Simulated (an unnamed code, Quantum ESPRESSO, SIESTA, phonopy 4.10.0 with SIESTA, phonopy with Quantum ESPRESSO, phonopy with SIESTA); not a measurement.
# KNb (Pm-3m): converging finite-displacement phonons, part 2 of 2

Wanted: convergence of finite-displacement phonons of KNb (Pm-3m).

Quantum ESPRESSO 7.5; DFT PBE, scalar-relativistic, plane waves, JTH PAW pseudopotentials (first level; the others are named where they enter).

So far, highest optical zone-centre mode (no LO-TO term) (cm⁻¹): step 5 (from forces to phonons, Quantum ESPRESSO PBE (own cell)) 163; step 7 (force constants by phonopy, cutoff 600 Ry) 195.

The structure was built from a prototype and need not be the compound's stable phase.

## (9) Forces on displaced atoms, cutoff 80 Ry

Level of this step: DFT PBE, numerical atomic orbitals (SZ), PseudoDojo norm-conserving pseudopotentials converted to PSML (SIESTA).

Contents of forces.py:

```python
import os
import numpy as np
from ase.io import read, write
from ase.units import Rydberg
from ase.calculators.siesta import Siesta
from ase.calculators.siesta.parameters import Species
from glob import glob

def calculator(label):
    return Siesta(label='siesta', directory=label, command='mpirun -n 4 siesta < PREFIX.fdf > PREFIX.out', xc='PBE', basis_set='SZ',
                  energy_shift=0.02 * Rydberg, mesh_cutoff=80 * Rydberg, spin='non-polarized', pseudo_path=os.path.abspath('pseudo'), symlink_pseudos=True,
                  species=[Species(symbol=e, basis_set='SZ', pseudopotential=e + '.psml') for e in ['K', 'Nb']],
                  fdf_arguments={'kgrid.MonkhorstPack': ['12 0 0 0.0', '0 12 0 0.0', '0 0 12 0.0'], 'SCF.DM.Tolerance': 1e-6, 'MaxSCFIterations': 200, 'SCF.MustConverge': True,
                                 'ElectronicTemperature': '0.1 eV', 'SCF.Mixer.Weight': 0.2, 'SCF.Mixer.History': 8, 'Diag.ParallelOverK': True})

forces = []
for name in sorted(glob('POSCAR-*')):
    atoms = read(name, format='vasp')
    atoms.calc = calculator(name.replace('POSCAR', 'disp'))
    forces.append(atoms.get_forces())
    print(name, 'energy', round(atoms.get_potential_energy(), 6), 'eV  largest force', round(float(abs(forces[-1]).max()), 5), 'eV/A', flush=True)
np.save('forces.npy', np.array(forces))
```

Contents of POSCAR:

```
K  Nb
 1.0000000000000000
     3.8691700999999985    0.0000000000000000    0.0000000000000000
     0.0000000000000000    3.8691700999999985    0.0000000000000000
     0.0000000000000000    0.0000000000000000    3.8691700999999985
 K   Nb 
   1   1
Direct
  0.0000000000000000  0.0000000000000000  0.0000000000000000
  0.5000000000000000  0.5000000000000000  0.5000000000000000
```

Contents of displace.py:

```python
import phonopy
from phonopy.interface.calculator import read_crystal_structure, write_supercells_with_displacements

cell, info = read_crystal_structure('POSCAR', interface_mode='vasp')
ph = phonopy.Phonopy(cell, supercell_matrix=[1, 1, 1], primitive_matrix='P')
ph.generate_displacements(distance=0.02)
write_supercells_with_displacements('vasp', ph.supercell, ph.supercells_with_displacements)
ph.save('phonopy_disp.yaml')
print(len(ph.supercells_with_displacements), 'displaced supercells of', len(ph.supercell), 'atoms')
```

Run with:

```console
> python displace.py
> python forces.py
```

The program printed:

```text
POSCAR-001 energy -2500.984978 eV  largest force 0.07635 eV/A
POSCAR-002 energy -2500.98493 eV  largest force 0.07654 eV/A
```

The largest force component is 0.077 eV/Å.

## (10) Force constants by phonopy, cutoff 80 Ry

Contents of phonons.py:

```python
import numpy as np
import phonopy

ph = phonopy.load('phonopy_disp.yaml', produce_fc=False, is_nac=False)
f = np.load('forces.npy')
ph.forces = f - f.mean(axis=1, keepdims=True)
ph.produce_force_constants()
ph.symmetrize_force_constants()
ph.run_qpoints([[0, 0, 0]])
print('THz', np.round(ph.qpoints.frequencies[0], 3))
ph.set_irreps([0, 0, 0], degeneracy_tolerance=0.05)
ph.show_irreps()
```

Run with:

```console
> python phonons.py
```

The program printed:

```text
THz [-0.   -0.   -0.    5.79  5.79  5.79]

-------------------------------
  Irreducible representations
-------------------------------
q-point: [0. 0. 0.]
Point group: m-3m
Point group at q-point: m-3m

Original rotation matrices:

     1         2         3         4         5         6
 --------  --------  --------  --------  --------  --------
  1  0  0  -1  0  0   0 -1  0   0  1  0  -1  0  0   1  0  0
  0  1  0   0 -1  0   1  0  0  -1  0  0   0 -1  0   0  1  0
  0  0  1   0  0 -1   0  0  1   0  0 -1   0  0  1   0  0 -1

     7         8         9        10        11        12
 --------  --------  --------  --------  --------  --------
[...]
13        14        15        16        17        18
 --------  --------  --------  --------  --------  --------
[...]
37        38        39        40        41        42
[...]
43        44        45        46        47        48
[...]
Transformation matrix:

 1.000  0.000  0.000
 0.000  1.000  0.000
 0.000  0.000  1.000

Rotation matrices after transformation matrix:

[...]
C4        S4       C4^2       sgh       C2        sgd
[...]
C4^2       sgh       C2        sgd       C3        S6
[...]
C2        sgd       C3        S6        C4        S4
[...]
C3        S6        C2        sgd       C3        S6
[...]
C4        S4        C3        S6        C4        S4
[...]
C3        S6        C2        sgd       C3        S6
 --------  --------  --------  --------  --------  --------
[...]
C2        sgd       C3        S6        C4        S4
 --------  --------  --------  --------  --------  --------
[...]
0  0 -1   0  0  1   0  0 -1   0  0  1   0  0 -1   0  0  1
  0 -1  0   0  1  0  -1  0  0   1  0  0   0  1  0   0 -1  0

Character table:

  1 (  -0.000): T1u
    ( 3,   0.0) ( 3, 180.0) ( 1,   0.0) ( 1, 180.0) ( 1, 180.0) ( 1,   0.0)
    ( 1,   0.0) ( 1, 180.0) ( 1, 180.0) ( 1,   0.0) ( 1, 180.0) ( 1,   0.0)
    ( 1, 180.0) ( 1,   0.0) ( 1, 180.0) ( 1,   0.0) ( 0,   0.0) ( 0,   0.0)
[...]
4 (   5.790): T1u
[...]
( 0,   0.0) ( 0,   0.0) ( 1, 180.0) ( 1,   0.0) ( 0,   0.0) ( 0,   0.0)
    ( 1, 180.0) ( 1,   0.0) ( 0,   0.0) ( 0,   0.0) ( 1,   0.0) ( 1, 180.0)
```

The highest optical mode goes from 163 cm⁻¹ in the first run to 193 cm⁻¹ in the same cell.

## (11) Side by side: Quantum ESPRESSO PBE JTH PAW 40 (own cell) and SIESTA PBE SZ, grid 80 Ry

Worked out from the results:

```
root-mean-square difference : 30 cm⁻¹
largest difference          : 30 cm⁻¹
```

Optical modes, paired by symmetry label. Frequencies side by side, by row:

```
q (reciprocal lattice)  mode  Quantum ESPRESSO PBE JTH PAW 40 (own cell) (cm⁻¹)  SIESTA PBE SZ, grid 80 Ry (cm⁻¹)
                 0 0 0     4                                              163.1                             193.1
                 0 0 0     5                                              163.1                             193.1
                 0 0 0     6                                              163.1                             193.1
```

The largest difference on the solved modes is 30.0 cm⁻¹, 18 % of the first level's highest frequency, on a mode that goes from 163 to 193 cm⁻¹.

## (12) Displaced cells, cutoff 150 Ry

forces.py, as its differences from that of step 9:

```diff
@@ -10,3 +10,3 @@
     return Siesta(label='siesta', directory=label, command='mpirun -n 4 siesta < PREFIX.fdf > PREFIX.out', xc='PBE', basis_set='SZ',
-                  energy_shift=0.02 * Rydberg, mesh_cutoff=80 * Rydberg, spin='non-polarized', pseudo_path=os.path.abspath('pseudo'), symlink_pseudos=True,
+                  energy_shift=0.02 * Rydberg, mesh_cutoff=150 * Rydberg, spin='non-polarized', pseudo_path=os.path.abspath('pseudo'), symlink_pseudos=True,
                   species=[Species(symbol=e, basis_set='SZ', pseudopotential=e + '.psml') for e in ['K', 'Nb']],
```

POSCAR is that of step 9.

displace.py is that of step 9.

Run with:

```console
> python displace.py
> python forces.py
```

The program printed:

```text
POSCAR-001 energy -2500.981276 eV  largest force 0.07762 eV/A
POSCAR-002 energy -2500.981346 eV  largest force 0.07669 eV/A
```

The largest force component is 0.078 eV/Å.

## (13) Force constants by phonopy, cutoff 150 Ry

phonons.py is that of step 10.

Run with:

```console
> python phonons.py
```

The program printed:

```text
THz [0.    0.    0.    5.806 5.806 5.806]

-------------------------------
  Irreducible representations
-------------------------------
q-point: [0. 0. 0.]
Point group: m-3m
Point group at q-point: m-3m

Original rotation matrices:

     1         2         3         4         5         6
 --------  --------  --------  --------  --------  --------
  1  0  0  -1  0  0   0 -1  0   0  1  0  -1  0  0   1  0  0
  0  1  0   0 -1  0   1  0  0  -1  0  0   0 -1  0   0  1  0
  0  0  1   0  0 -1   0  0  1   0  0 -1   0  0  1   0  0 -1

     7         8         9        10        11        12
 --------  --------  --------  --------  --------  --------
[...]
13        14        15        16        17        18
 --------  --------  --------  --------  --------  --------
[...]
37        38        39        40        41        42
[...]
43        44        45        46        47        48
[...]
Transformation matrix:

 1.000  0.000  0.000
 0.000  1.000  0.000
 0.000  0.000  1.000

Rotation matrices after transformation matrix:

[...]
C4        S4       C4^2       sgh       C2        sgd
[...]
C4^2       sgh       C2        sgd       C3        S6
[...]
C2        sgd       C3        S6        C4        S4
[...]
C3        S6        C2        sgd       C3        S6
[...]
C4        S4        C3        S6        C4        S4
[...]
C3        S6        C2        sgd       C3        S6
 --------  --------  --------  --------  --------  --------
[...]
C2        sgd       C3        S6        C4        S4
 --------  --------  --------  --------  --------  --------
[...]
0  0 -1   0  0  1   0  0 -1   0  0  1   0  0 -1   0  0  1
  0 -1  0   0  1  0  -1  0  0   1  0  0   0  1  0   0 -1  0

Character table:

  1 (   0.000): T1u
    ( 3,   0.0) ( 3, 180.0) ( 1,   0.0) ( 1, 180.0) ( 1, 180.0) ( 1,   0.0)
    ( 1,   0.0) ( 1, 180.0) ( 1, 180.0) ( 1,   0.0) ( 1, 180.0) ( 1,   0.0)
    ( 1, 180.0) ( 1,   0.0) ( 1, 180.0) ( 1,   0.0) ( 0,   0.0) ( 0,   0.0)
[...]
4 (   5.806): T1u
[...]
( 0,   0.0) ( 0,   0.0) ( 1, 180.0) ( 1,   0.0) ( 0,   0.0) ( 0,   0.0)
    ( 1, 180.0) ( 1,   0.0) ( 0,   0.0) ( 0,   0.0) ( 1,   0.0) ( 1, 180.0)
```

The highest optical mode goes from 163 cm⁻¹ in the first run to 194 cm⁻¹ in the same cell.

## (14) The two compared: Quantum ESPRESSO PBE JTH PAW 40 (own cell) and SIESTA PBE SZ, grid 150 Ry

Worked out from the results:

```yaml
root_mean_square_difference: 30.54 cm⁻¹
largest_difference: 30.54 cm⁻¹
```

Optical modes, paired by symmetry label. Frequencies side by side, by row:

```
q (reciprocal lattice)  mode  Quantum ESPRESSO PBE JTH PAW 40 (own cell) (cm⁻¹)  SIESTA PBE SZ, grid 150 Ry (cm⁻¹)
                 0 0 0     4                                              163.1                              193.7
                 0 0 0     5                                              163.1                              193.7
                 0 0 0     6                                              163.1                              193.7
```

The largest difference on the solved modes is 30.5 cm⁻¹, 19 % of the first level's highest frequency, on a mode that goes from 163 to 194 cm⁻¹.

## (15) Displaced cells, cutoff 250 Ry

forces.py, as its differences from that of step 12:

```diff
@@ -10,3 +10,3 @@
     return Siesta(label='siesta', directory=label, command='mpirun -n 4 siesta < PREFIX.fdf > PREFIX.out', xc='PBE', basis_set='SZ',
-                  energy_shift=0.02 * Rydberg, mesh_cutoff=150 * Rydberg, spin='non-polarized', pseudo_path=os.path.abspath('pseudo'), symlink_pseudos=True,
+                  energy_shift=0.02 * Rydberg, mesh_cutoff=250 * Rydberg, spin='non-polarized', pseudo_path=os.path.abspath('pseudo'), symlink_pseudos=True,
                   species=[Species(symbol=e, basis_set='SZ', pseudopotential=e + '.psml') for e in ['K', 'Nb']],
```

POSCAR is that of step 12.

displace.py is that of step 12.

Run with:

```console
> python displace.py
> python forces.py
```

The program printed:

```text
POSCAR-001 energy -2500.980687 eV  largest force 0.07671 eV/A
POSCAR-002 energy -2500.980671 eV  largest force 0.0767 eV/A
```

The largest force component is 0.077 eV/Å.

## (16) Force constants by phonopy, cutoff 250 Ry

phonons.py is that of step 13.

Run with:

```console
> python phonons.py
```

The program printed:

```text
THz [-0.     0.     0.     5.831  5.831  5.831]

-------------------------------
  Irreducible representations
-------------------------------
q-point: [0. 0. 0.]
Point group: m-3m
Point group at q-point: m-3m

Original rotation matrices:

     1         2         3         4         5         6
 --------  --------  --------  --------  --------  --------
  1  0  0  -1  0  0   0 -1  0   0  1  0  -1  0  0   1  0  0
  0  1  0   0 -1  0   1  0  0  -1  0  0   0 -1  0   0  1  0
  0  0  1   0  0 -1   0  0  1   0  0 -1   0  0  1   0  0 -1

     7         8         9        10        11        12
 --------  --------  --------  --------  --------  --------
[...]
13        14        15        16        17        18
 --------  --------  --------  --------  --------  --------
[...]
37        38        39        40        41        42
[...]
43        44        45        46        47        48
[...]
Transformation matrix:

 1.000  0.000  0.000
 0.000  1.000  0.000
 0.000  0.000  1.000

[...]
C4        S4       C4^2       sgh       C2        sgd
[...]
C4^2       sgh       C2        sgd       C3        S6
[...]
C2        sgd       C3        S6        C4        S4
[...]
C3        S6        C2        sgd       C3        S6
[...]
C4        S4        C3        S6        C4        S4
[...]
C3        S6        C2        sgd       C3        S6
 --------  --------  --------  --------  --------  --------
[...]
C2        sgd       C3        S6        C4        S4
 --------  --------  --------  --------  --------  --------
[...]
0  0 -1   0  0  1   0  0 -1   0  0  1   0  0 -1   0  0  1
  0 -1  0   0  1  0  -1  0  0   1  0  0   0  1  0   0 -1  0

Character table:

  1 (  -0.000): T1u
    ( 3,   0.0) ( 3, 180.0) ( 1,   0.0) ( 1, 180.0) ( 1, 180.0) ( 1,   0.0)
    ( 1,   0.0) ( 1, 180.0) ( 1, 180.0) ( 1,   0.0) ( 1, 180.0) ( 1,   0.0)
    ( 1, 180.0) ( 1,   0.0) ( 1, 180.0) ( 1,   0.0) ( 0,   0.0) ( 0,   0.0)
[...]
4 (   5.831): T1u
[...]
( 0,   0.0) ( 0,   0.0) ( 1, 180.0) ( 1,   0.0) ( 0,   0.0) ( 0,   0.0)
    ( 1, 180.0) ( 1,   0.0) ( 0,   0.0) ( 0,   0.0) ( 1,   0.0) ( 1, 180.0)
```

The highest optical mode goes from 163 cm⁻¹ in the first run to 194 cm⁻¹ in the same cell.

## (17) Side by side: Quantum ESPRESSO PBE JTH PAW 40 (own cell) and SIESTA PBE SZ, grid 250 Ry

Numbers from this step:

```yaml
root_mean_square_difference: 31.37 cm⁻¹
largest_difference: 31.37 cm⁻¹
```

Optical modes, paired by symmetry label. Frequencies side by side, by row:

```csv
q (reciprocal lattice),mode,Quantum ESPRESSO PBE JTH PAW 40 (own cell) (cm⁻¹),"SIESTA PBE SZ, grid 250 Ry (cm⁻¹)"
0 0 0,4,163.1,194.5
0 0 0,5,163.1,194.5
0 0 0,6,163.1,194.5
```

The largest difference on the solved modes is 31.4 cm⁻¹, 19 % of the first level's highest frequency, on a mode that goes from 163 to 194 cm⁻¹.

## (18) Displaced cells, cutoff 400 Ry

forces.py, as its differences from that of step 15:

```diff
@@ -10,3 +10,3 @@
     return Siesta(label='siesta', directory=label, command='mpirun -n 4 siesta < PREFIX.fdf > PREFIX.out', xc='PBE', basis_set='SZ',
-                  energy_shift=0.02 * Rydberg, mesh_cutoff=250 * Rydberg, spin='non-polarized', pseudo_path=os.path.abspath('pseudo'), symlink_pseudos=True,
+                  energy_shift=0.02 * Rydberg, mesh_cutoff=400 * Rydberg, spin='non-polarized', pseudo_path=os.path.abspath('pseudo'), symlink_pseudos=True,
                   species=[Species(symbol=e, basis_set='SZ', pseudopotential=e + '.psml') for e in ['K', 'Nb']],
```

POSCAR is that of step 15.

displace.py is that of step 15.

Run with:

```console
> python displace.py
> python forces.py
```

The program printed:

```text
POSCAR-001 energy -2500.980563 eV  largest force 0.07663 eV/A
POSCAR-002 energy -2500.980516 eV  largest force 0.07991 eV/A
```

The largest force component is 0.080 eV/Å.

## (19) From forces to phonons, cutoff 400 Ry

phonons.py is that of step 16.

Run with:

```console
> python phonons.py
```

The program printed:

```text
THz [-0.    -0.     0.     5.865  5.865  5.865]

-------------------------------
  Irreducible representations
-------------------------------
q-point: [0. 0. 0.]
Point group: m-3m
Point group at q-point: m-3m

Original rotation matrices:

     1         2         3         4         5         6
 --------  --------  --------  --------  --------  --------
  1  0  0  -1  0  0   0 -1  0   0  1  0  -1  0  0   1  0  0
  0  1  0   0 -1  0   1  0  0  -1  0  0   0 -1  0   0  1  0
  0  0  1   0  0 -1   0  0  1   0  0 -1   0  0  1   0  0 -1

     7         8         9        10        11        12
 --------  --------  --------  --------  --------  --------
[...]
13        14        15        16        17        18
 --------  --------  --------  --------  --------  --------
[...]
37        38        39        40        41        42
[...]
43        44        45        46        47        48
[...]
Transformation matrix:

 1.000  0.000  0.000
 0.000  1.000  0.000
 0.000  0.000  1.000

[...]
C4        S4       C4^2       sgh       C2        sgd
[...]
C4^2       sgh       C2        sgd       C3        S6
[...]
C2        sgd       C3        S6        C4        S4
[...]
C3        S6        C2        sgd       C3        S6
[...]
C4        S4        C3        S6        C4        S4
[...]
C3        S6        C2        sgd       C3        S6
 --------  --------  --------  --------  --------  --------
[...]
C2        sgd       C3        S6        C4        S4
 --------  --------  --------  --------  --------  --------
[...]
0  0 -1   0  0  1   0  0 -1   0  0  1   0  0 -1   0  0  1
  0 -1  0   0  1  0  -1  0  0   1  0  0   0  1  0   0 -1  0

Character table:

  1 (  -0.000): T1u
    ( 3,   0.0) ( 3, 180.0) ( 1,   0.0) ( 1, 180.0) ( 1, 180.0) ( 1,   0.0)
    ( 1,   0.0) ( 1, 180.0) ( 1, 180.0) ( 1,   0.0) ( 1, 180.0) ( 1,   0.0)
    ( 1, 180.0) ( 1,   0.0) ( 1, 180.0) ( 1,   0.0) ( 0,   0.0) ( 0,   0.0)
[...]
4 (   5.865): T1u
[...]
( 0,   0.0) ( 0,   0.0) ( 1, 180.0) ( 1,   0.0) ( 0,   0.0) ( 0,   0.0)
    ( 1, 180.0) ( 1,   0.0) ( 0,   0.0) ( 0,   0.0) ( 1,   0.0) ( 1, 180.0)
```

The highest optical mode goes from 163 cm⁻¹ in the first run to 196 cm⁻¹ in the same cell.

## (20) Side by side: Quantum ESPRESSO PBE JTH PAW 40 (own cell) and SIESTA PBE SZ, grid 400 Ry

Numbers from this step:

| Quantity | Value |
| --- | --- |
| root-mean-square difference | 32.5 cm⁻¹ |
| largest difference | 32.5 cm⁻¹ |

Optical modes, paired by symmetry label. Frequencies side by side, by row:

| q (reciprocal lattice) | mode | Quantum ESPRESSO PBE JTH PAW 40 (own cell) (cm⁻¹) | SIESTA PBE SZ, grid 400 Ry (cm⁻¹) |
| --- | --- | --- | --- |
| 0 0 0 | 4 | 163.1 | 195.6 |
| 0 0 0 | 5 | 163.1 | 195.6 |
| 0 0 0 | 6 | 163.1 | 195.6 |

The largest difference on the solved modes is 32.5 cm⁻¹, 20 % of the first level's highest frequency, on a mode that goes from 163 to 196 cm⁻¹.

## (21) The ladder

Results are set side by side.

Optical modes at the zone centre, no LO-TO term. Levels:

```
                                     level  volume (Å³/atom)  highest (cm⁻¹)  median (cm⁻¹)  lowest optical (cm⁻¹)  imaginary modes
Quantum ESPRESSO PBE JTH PAW 40 (own cell)             28.96           163.1          163.1                  163.1                0
                SIESTA PBE SZ, grid 600 Ry             28.96           195.3          195.3                  195.3                0
                 SIESTA PBE SZ, grid 80 Ry             28.96           193.1          193.1                  193.1                0
                SIESTA PBE SZ, grid 150 Ry             28.96           193.7          193.7                  193.7                0
                SIESTA PBE SZ, grid 250 Ry             28.96           194.5          194.5                  194.5                0
                SIESTA PBE SZ, grid 400 Ry             28.96           195.6          195.6                  195.6                0
```

The highest mode spans 163.1 to 195.6 cm⁻¹ over the rows.

## (22) Outcome

```json
{"space group after relaxation": "Pm-3m", "highest and lowest optical mode, Quantum ESPRESSO PBE JTH PAW 40 (own cell)": "163 and 163 cm⁻¹", "highest and lowest optical mode, SIESTA PBE SZ, grid 600 Ry": "195 and 195 cm⁻¹", "highest and lowest optical mode, SIESTA PBE SZ, grid 80 Ry": "193 and 193 cm⁻¹", "highest and lowest optical mode, SIESTA PBE SZ, grid 150 Ry": "194 and 194 cm⁻¹", "highest and lowest optical mode, SIESTA PBE SZ, grid 250 Ry": "194 and 194 cm⁻¹", "highest and lowest optical mode, SIESTA PBE SZ, grid 400 Ry": "196 and 196 cm⁻¹", "highest optical zone-centre mode (no LO-TO term) (first level)": "163.1 cm⁻¹"}
```

In words: Beside grid 600 Ry, grid 150 Ry, grid 250 Ry and grid 400 Ry hold all modes within the tolerance of 2 cm⁻¹, while grid 80 Ry moves one by 2.2 cm⁻¹. Against the plane-wave reference grid 600 Ry misses by 20 % of its highest frequency (root mean square), an offset that the series doesn't resolve (program, basis, potentials). With Quantum ESPRESSO PBE the optical modes of KNb at the zone centre lie at 163 cm⁻¹, so it is stable at Γ. No row of the table has an imaginary mode at the zone centre; other wavevectors were not solved. All members share one cell. These are harmonic frequencies at zero temperature: anharmonic shifts and linewidths and thermal expansion are left out. In a metal the frequencies hang on the k mesh and the smearing, most of all near Kohn anomalies. The structure is a hypothetical one, built on a prototype. The electrons are smeared by 0.1 eV in the forces, which acts like an electron temperature; in a metal or semimetal, modes can move by several per cent with it and with the k mesh.

[Host names and launcher messages were left out of these logs when they were recorded.]

[Logs are printed without paths, hosts, clocks, repeated set-up lines and the standing remarks that a program may print on its own settings, such as how far it seeks lower states.]

[Hosts, paths, dates, database ids (printed as entryN), source tags and the programs' standing remarks are cut or masked in the printed files.]
